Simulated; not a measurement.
**Changing one interface of Pb/SnS2/Pb**

The clean Pb/SnS2/Pb junction against two with a changed interface. Both electrodes are Pb fcc(111); the barrier is SnS2 1T layers (two layers in the relaxed core). In the first transport cell, after relaxation, the nearest pair of electrode and barrier is Pb–S at 3.54 Å, at a slant, too long for a bond, at the lower face and Pb–S at 3.54 Å, at a slant, too long for a bond, at the upper one. A gap without bonds adds to the barrier. Added layers are forced onto the same net, whatever their own spacing. All share a net of side 3.68 Å, which strains the lower electrode by +3.5 % and the barrier by +0.0 %, against typed lattice constants near PBE's. The first steps treat the bulk electrodes alone.

Calculated with an electronic-structure code; PBE+D3(BJ) DFT, plane waves, PAW files, in the first sound run; inputs show where later runs differ.

## 1. Starting point

The structure is trigonal, space group R-3m (No. 166). The conventional cell has a = 3.680 Å, b = 3.680 Å, c = 8.501 Å, α = 90.00°, β = 90.00°, γ = 120.00°. Pb has 12 Pb at 3.54 to 3.68 Å nearest.

## 2. The strained electrode

The electrode is held to the junction's net and relaxed along the normal; its spacing is used for the ideal lead layers.

Contents of input.yaml:

```yaml
crystal:
  lattice:
    - [3.68, 0.0, 0.0]
    - [-1.84, 3.1869734859, 0.0]
    - [0.0, 0.0, 8.5008808781]
  atoms:
    - { symbol: Pb, position: [0.0, 0.0, 0.0] }
    - { symbol: Pb, position: [0.3333333333, 0.6666666667, 0.3333333333] }
    - { symbol: Pb, position: [0.6666666667, 0.3333333333, 0.6666666667] }
kpoints:
  mp_grid: { grid: [12, 12, 4] }
scf:
  occupations: { method: fermi_dirac, width: 0.1 }
  max_iter: 150
hamiltonian:
  xc: pbe
  dispersion: d3bj
relax:
  f_tol: 0.01
  max_steps: 40
  cell: { fix: [a, b, angles] }
```

Launch:

```bash
dft run input.yaml --threads 4 --pin off --max-ram 12288MiB --backend cpu --events-out ev --progress --plain --runs-dir out
```

Numbers of over 12 decimals in the logs are rounded to 6 here.

The log of the run:

```text
Engine: dft, aarch64-unknown-linux-gnu
Pseudopotentials: kind: paw
Pseudopotential: Pb, paw, valence charge 14, recommended cutoff 420 eV (normal), Pb.paw
Functional definition: PBE
  parameter kappa = 0.804
  parameter beta = 0.066725
  exchange = pbe_x(kappa = kappa, mu = beta*pi^2/3)
  correlation = pbe_c(beta = beta)
Crystal: 3 atoms, lattice volume = 99.699 Å³
Basis set: ecut = 420 eV, 1961 PW (Γ), exchange–correlation on 50×50×120 points (8 copies of the dense FFT grid, shifted against one another)
Bands: 26, of which v1, the nominal top of the filled ones, is band 21 counted from 1 (20 counted from 0)
Symmetry: 36 space group operations
Space group: R-3m (ITA 166), of the structure as read, at distance tolerance 4.6e-5 Å
k-points: 69 of 576
Non-local potential: Pb, projectors of the file, l = 0: 2, l = 1: 2, l = 2: 2, l = 3: 2
PAW form: soft (Blöchl's): semilocal exchange-correlation on the pseudo side does not see the compensation charge
PAW one-centre angular grid: Pb, 590 points (default); XC on 64 Gauss nodes
Initial density: superposition of atomic densities (neutral atoms: chi_scale 0, normalization atom), corrected by the library's trained network
Initial wavefunctions: pseudopotential atomic-orbital guess
Functional: x = pbe(κ = 0.804, μ = 0.219515), c = pbe(β = 0.066725)
SCF iter   1: F=—  HF=-35720.379255 eV  |F-HF|=—  |Δ(HF+E_count)|=         —  Δρ=5.46e-4  dr2=2.59e-4  ethr=1.77e-3  ⟨swp⟩=6.2  Hψ=8155  notcnv=0
preconditioner: auto → Kerker (q_TF=auto, 2.362 Å⁻¹)  [metal: Δε(μ)=0.031 eV  Ē_g=16.060 eV  σ=0.100 eV  W_gap=0.08  n_scr=24 (ndim 8)  ℏωp=24.1 eV  f_vac=0.000  D(μ)=1.54/eV (n_scr^D=4)]
SCF iter   2: F=—  HF=-35720.376633 eV  |F-HF|=—  |Δ(HF+E_count)|=   2.62e-3  Δρ=4.64e-4  dr2=9.46e-5  ethr=6.18e-7  ⟨swp⟩=2.9  Hψ=4537  notcnv=0
SCF iter   3: F=—  HF=-35720.376714 eV  |F-HF|=—  |Δ(HF+E_count)|=   8.14e-5  Δρ=2.35e-4  dr2=2.63e-5  ethr=2.25e-7  ⟨swp⟩=2.0  Hψ=1955  notcnv=0
SCF iter   4: F=—  HF=-35720.376744 eV  |F-HF|=—  |Δ(HF+E_count)|=   2.98e-5  Δρ=3.77e-5  dr2=1.23e-6  ethr=6.26e-8  ⟨swp⟩=2.0  Hψ=2193  notcnv=0
SCF iter   5: F=—  HF=-35720.376744 eV  |F-HF|=—  |Δ(HF+E_count)|=   2.57e-7  Δρ=1.32e-5  dr2=1.89e-7  ethr=2.92e-9  ⟨swp⟩=2.5  Hψ=2829  notcnv=0
SCF iter   6: F=-35720.376744 eV  HF=-35720.376744 eV  |F-HF|=1.46e-8  |Δ(HF+E_count)|=   6.89e-8  Δρ=4.22e-6  dr2=1.74e-8  ethr=2.38e-10  ⟨swp⟩=4.0  Hψ=6368  notcnv=0
SCF 1 converged in 6 iterations: F = -35720.376744 eV  dr2 = 1.74e-8
  greatest PAW one-centre occupation: 0.979 electrons in one spin orbital (limit 2), on the Pb atom at site 2 (counted from 0), in its partial waves of l = 2
relax step   1: F+E_penalty+E_count = -35720.37674435 eV  Δ(F+E_penalty+E_count) = +0.000e0 eV  max|allowed force component| = 1.388e-25 eV/Å  Δτ_max = 0.0000 Å  P = -3.035 GPa  Ω = 99.699 Å³  fix = [a, b, alpha, beta, gamma]  reactions: a -3.460, b -3.460 GPa  (6 SCF iters, dr2 threshold 1.00e-7 eV, accepted)
Crystal: 3 atoms, lattice volume = 97.182 Å³
Basis set: ecut = 420 eV, 1923 PW (Γ), exchange–correlation on 50×50×120 points (8 copies of the dense FFT grid, shifted against one another)
Initial density: handed on by an earlier stage of this run
Initial wavefunctions: those handed on with the density
iter 1 solved again at ethr=3.93e-7 eV; its pass at ethr=3.10e-3 eV (dr2=1.65e-4 eV) is discarded
SCF iter   1: F=—  HF=-35720.398312 eV  |F-HF|=—  |Δ(HF+E_count)|=         —  Δρ=4.51e-4  dr2=2.67e-4  ethr=3.93e-7  ⟨swp⟩=3.0  Hψ=12045  notcnv=0
preconditioner: auto → Kerker (q_TF=auto, 2.372 Å⁻¹)  [metal: Δε(μ)=0.011 eV  Ē_g=16.125 eV  σ=0.100 eV  W_gap=0.03  n_scr=24 (ndim 8)  ℏωp=24.4 eV  f_vac=0.000  D(μ)=1.51/eV (n_scr^D=4)]
SCF iter   2: F=—  HF=-35720.398281 eV  |F-HF|=—  |Δ(HF+E_count)|=   3.09e-5  Δρ=2.89e-4  dr2=1.17e-4  ethr=3.93e-7  ⟨swp⟩=2.0  Hψ=3243  notcnv=0
SCF iter   3: F=—  HF=-35720.398263 eV  |F-HF|=—  |Δ(HF+E_count)|=   1.77e-5  Δρ=6.44e-5  dr2=6.57e-6  ethr=2.78e-7  ⟨swp⟩=2.8  Hψ=3272  notcnv=0
SCF iter   4: F=-35720.398263 eV  HF=-35720.398263 eV  |F-HF|=1.22e-7  |Δ(HF+E_count)|=   3.07e-7  Δρ=1.69e-5  dr2=2.64e-7  ethr=7.14e-10  ⟨swp⟩=3.4  Hψ=7140  notcnv=0
SCF 2 converged in 4 iterations: F = -35720.398263 eV  dr2 = 2.64e-7
  greatest PAW one-centre occupation: 0.978 electrons in one spin orbital (limit 2), on the Pb atom at site 2 (counted from 0), in its partial waves of l = 2
relax step   2: F+E_penalty+E_count = -35720.39826322 eV  Δ(F+E_penalty+E_count) = -2.152e-2 eV  max|allowed force component| = 3.884e-26 eV/Å  Δτ_max = 0.0000 Å  P = -2.106 GPa  Ω = 97.182 Å³  energy of the carried Pulay correction = +3.399e-4 eV  fix = [a, b, alpha, beta, gamma]  reactions: a -2.936, b -2.936 GPa  (4 SCF iters, dr2 threshold 3.00e-7 eV, accepted)
Crystal: 3 atoms, lattice volume = 96.535 Å³
Basis set: ecut = 420 eV, 1899 PW (Γ), exchange–correlation on 50×50×120 points (8 copies of the dense FFT grid, shifted against one another)
iter 1 solved again at ethr=9.60e-8 eV; its pass at ethr=3.10e-3 eV (dr2=4.03e-5 eV) is discarded
SCF iter   1: F=—  HF=-35720.399148 eV  |F-HF|=—  |Δ(HF+E_count)|=         —  Δρ=1.27e-4  dr2=2.18e-5  ethr=9.60e-8  ⟨swp⟩=3.2  Hψ=11358  notcnv=0
preconditioner: auto → Kerker (q_TF=auto, 2.375 Å⁻¹)  [metal: Δε(μ)=0.026 eV  Ē_g=16.150 eV  σ=0.100 eV  W_gap=0.06  n_scr=24 (ndim 8)  ℏωp=24.5 eV  f_vac=0.000  D(μ)=1.50/eV (n_scr^D=4)]
SCF iter   2: F=—  HF=-35720.399151 eV  |F-HF|=—  |Δ(HF+E_count)|=   3.59e-6  Δρ=8.28e-5  dr2=9.92e-6  ethr=5.19e-8  ⟨swp⟩=1.0  Hψ=1794  notcnv=0
SCF iter   3: F=—  HF=-35720.399150 eV  |F-HF|=—  |Δ(HF+E_count)|=   1.20e-6  Δρ=1.92e-5  dr2=5.80e-7  ethr=2.36e-8  ⟨swp⟩=2.6  Hψ=3275  notcnv=0
SCF iter   4: F=-35720.399150 eV  HF=-35720.399150 eV  |F-HF|=7.99e-9  |Δ(HF+E_count)|=   2.55e-9  Δρ=4.48e-6  dr2=1.98e-8  ethr=7.14e-10  ⟨swp⟩=4.1  Hψ=5404  notcnv=0
SCF 3 converged in 4 iterations: F = -35720.399150 eV  dr2 = 1.98e-8
relax step   3: F+E_penalty+E_count = -35720.39915003 eV  Δ(F+E_penalty+E_count) = -8.868e-4 eV  max|allowed force component| = 3.858e-27 eV/Å  Δτ_max = 0.0000 Å  P = -1.828 GPa  Ω = 96.535 Å³  energy of the carried Pulay correction = +4.296e-4 eV  fix = [a, b, alpha, beta, gamma]  reactions: a -2.770, b -2.770 GPa  (4 SCF iters, dr2 threshold 3.00e-7 eV, accepted)
[...]
relax step   4: F+E_penalty+E_count = -35720.39915206 eV  Δ(F+E_penalty+E_count) = -2.030e-6 eV  max|allowed force component| = 7.881e-27 eV/Å  Δτ_max = 0.0000 Å  P = -1.859 GPa  Ω = 96.606 Å³  energy of the carried Pulay correction = +4.198e-4 eV  fix = [a, b, alpha, beta, gamma]  reactions: a -2.789, b -2.789 GPa  (3 SCF iters, dr2 threshold 7.48e-9 eV, accepted)
Initial wavefunctions: pseudopotential atomic-orbital guess (no wavefunctions were taken with the density)
iter 1 solved again at ethr=8.78e-8 eV; its pass at ethr=3.10e-3 eV (dr2=3.69e-5 eV) is discarded
SCF iter   1: F=—  HF=-35720.398756 eV  |F-HF|=—  |Δ(HF+E_count)|=         —  Δρ=5.00e-5  dr2=4.33e-7  ethr=8.78e-8  ⟨swp⟩=3.2  Hψ=13753  notcnv=0
SCF iter   2: F=—  HF=-35720.398763 eV  |F-HF|=—  |Δ(HF+E_count)|=   6.27e-6  Δρ=2.60e-5  dr2=1.06e-7  ethr=1.03e-9  ⟨swp⟩=2.9  Hψ=3339  notcnv=0
SCF iter   3: F=—  HF=-35720.398763 eV  |F-HF|=—  |Δ(HF+E_count)|=   1.41e-7  Δρ=3.29e-6  dr2=2.97e-9  ethr=2.52e-10  ⟨swp⟩=2.3  Hψ=3200  notcnv=0
SCF iter   4: F=—  HF=-35720.398763 eV  |F-HF|=—  |Δ(HF+E_count)|=   2.00e-9  Δρ=2.28e-7  dr2=7.68e-11  ethr=7.06e-12  ⟨swp⟩=2.9  Hψ=3366  notcnv=0
SCF iter   5: F=-35720.398763 eV  HF=-35720.398763 eV  |F-HF|=7.28e-12  |Δ(HF+E_count)|=  2.18e-11  Δρ=1.04e-7  dr2=8.55e-12  ethr=1.00e-12  ⟨swp⟩=5.9  Hψ=8119  notcnv=0
SCF 5 converged in 5 iterations: F = -35720.398763 eV  dr2 = 8.55e-12
relax step   5: F+E_penalty+E_count = -35720.39876265 eV  Δ(F+E_penalty+E_count) = +3.894e-4 eV  max|allowed force component| = 6.560e-28 eV/Å  Δτ_max = 0.0000 Å  P = -1.861 GPa  Ω = 96.606 Å³  fix = [a, b, alpha, beta, gamma]  reactions: a -2.790, b -2.790 GPa  stress off target by 5.02e-3 GPa on what of the cell is left free  SCF on the basis re-selected at this cell (its energy is not comparable with the rows above)  (5 SCF iters)
basis re-selected at this cell: Δ(F+E_penalty+E_count) = +3.894e-4 eV, ΔP = -0.002 GPa vs the last step (what re-selecting the basis moved, of the pressure what is left beyond the Pulay correction that the steps carried, after the strain that the cell walked since its last selection, with what the two solves' SCF thresholds leave and, on support functions, any second-order correction that the steps lacked; it is no m [...]
SCF converged after 5 iterations
Free energy (F): -35720.398763 eV
Harris-Foulkes:  -35720.398763 eV  (|F-HF|=7.28e-12)
Internal energy: -35720.349820 eV  (E = F + TS)
E sigma→0 (E₀):  -35720.374291 eV
Entropy (-TS):   -0.048943 eV (-16.314 meV/atom)
Fermi energy:    10.042427 eV
--- Per-component energies (eV) ---
  E_band       = -144.915074
  E_kinetic    = 864.992816
  E_local      = -3172.149837  (includes V_loc(G=0)·N_el)
  E_nonlocal   = 1048.533921
  E_hartree    = 1256.848795
  E_xc         = -661.658898
  E_vxc        = -396.529685  (∫ρ·V_xc dr)
  E_paw        = -31216.217266  (= ΣΔE_a)
  E_vpaw       = -1003.459962  (= ΣTr[D̂ρ^β])
  E_aug_tail   = 0.000140  (compensation charges beyond the density's cutoff)
  E_ewald      = -3839.541854
  E_disp       = -1.157637  (pairwise vdW)
  E_smearing   = -0.048943  (= −TS)
  E_closure    = -0.000000  (closes the sum)
  Σ components = -35720.398763   (vs F -35720.398763, Δ=0.00e0)
--- Forces (eV/Å), atoms counted from 1 ---
  atom   1  Pb     0.00000000     0.00000000     0.00000000
  atom   2  Pb     0.00000000     0.00000000     0.00000000
  atom   3  Pb    -0.00000000    -0.00000000    -0.00000000
  max |Σ_I F_I| component: 3.19e-28 eV/Å
--- Stress (GPa, compression-positive) ---
       -2.789572       0.000000       0.000000
       -0.000000      -2.789572      -0.000000
        0.000000      -0.000000      -0.005022
  P = ⅓ Tr σ = -1.8614 GPa (-18.614 kbar)
--- Relaxed structure (4 steps of the walk, 4 accepted, 1 SCFs on fresh bases) ---
  F+E_penalty+E_count = -35720.39876265 eV   max|allowed force component| = 6.560e-28 eV/Å   (the final SCF, on the basis selected at the relaxed cell)
  cell:  # Å, volume = 96.6058 Å³
    - [3.680000, 0, 0]
    - [-1.840000, 3.186973, 0]
    - [0, 0, 8.237150]
  atoms:
    - { symbol: Pb, position: [0, 0, 0] }
    - { symbol: Pb, position: [0.333333, 0.666667, 0.333333] }
    - { symbol: Pb, position: [0.666667, 0.333333, 0.666667] }
```

Run time: 7.2 s. Hardware: 4 threads of Arm Neoverse V2, shared host; peak memory 0.48 GiB.

Step by step:

```
step  energy less that of the first step (eV)  largest force component (eV/Å)  pressure (GPa)  volume (Å³)
   1                                   0.0000                          0.0000           -3.04        99.70
   2                                  -0.0215                          0.0000           -2.11        97.18
   3                                  -0.0224                          0.0000           -1.83        96.54
   4                                  -0.0224                          0.0000           -1.86        96.61
  5*                                  -0.0220                          0.0000           -1.86        96.61
```

Relaxation steps marked * repeat the geometry before them on a plane-wave basis chosen anew for their cell, so energy and pressure can jump there.

Forces are held to the 36 operations that the run works with; a distortion that breaks them can't arise in this run.

```
conventional cell, symmetrised  before  after  change
                         a (Å)   3.680  3.680  -0.0 %
                         b (Å)   3.680  3.680  -0.0 %
                         c (Å)   8.501  8.237  -3.1 %
              volume (Å³/atom)   33.23  32.20  -3.1 %
```

The relaxed structure:

```xyz
3
Lattice="3.6800 0.0000 0.0000 -1.8400 3.1870 0.0000 0.0000 0.0000 8.2371" Properties=species:S:1:pos:R:3 pbc="T T T"
Pb    0.0000    0.0000    0.0000
Pb    0.0000    2.1246    2.7457
Pb    1.8400    1.0623    5.4914
```

This step gave:

| Item | Value |
| --- | --- |
| free energy | -35720.3988 eV |
| Fermi energy | 10.04 eV |
| pressure | -1.861 GPa |

(Continued in part 2 of 7.)

[Logs are printed without paths, hosts, clocks, repeated set-up lines and the standing remarks that a program may print on its own settings, such as how far it seeks lower states.]

[Hosts, paths, dates, database ids (printed as entryN), source tags and the programs' standing remarks are cut or masked in the printed files.]
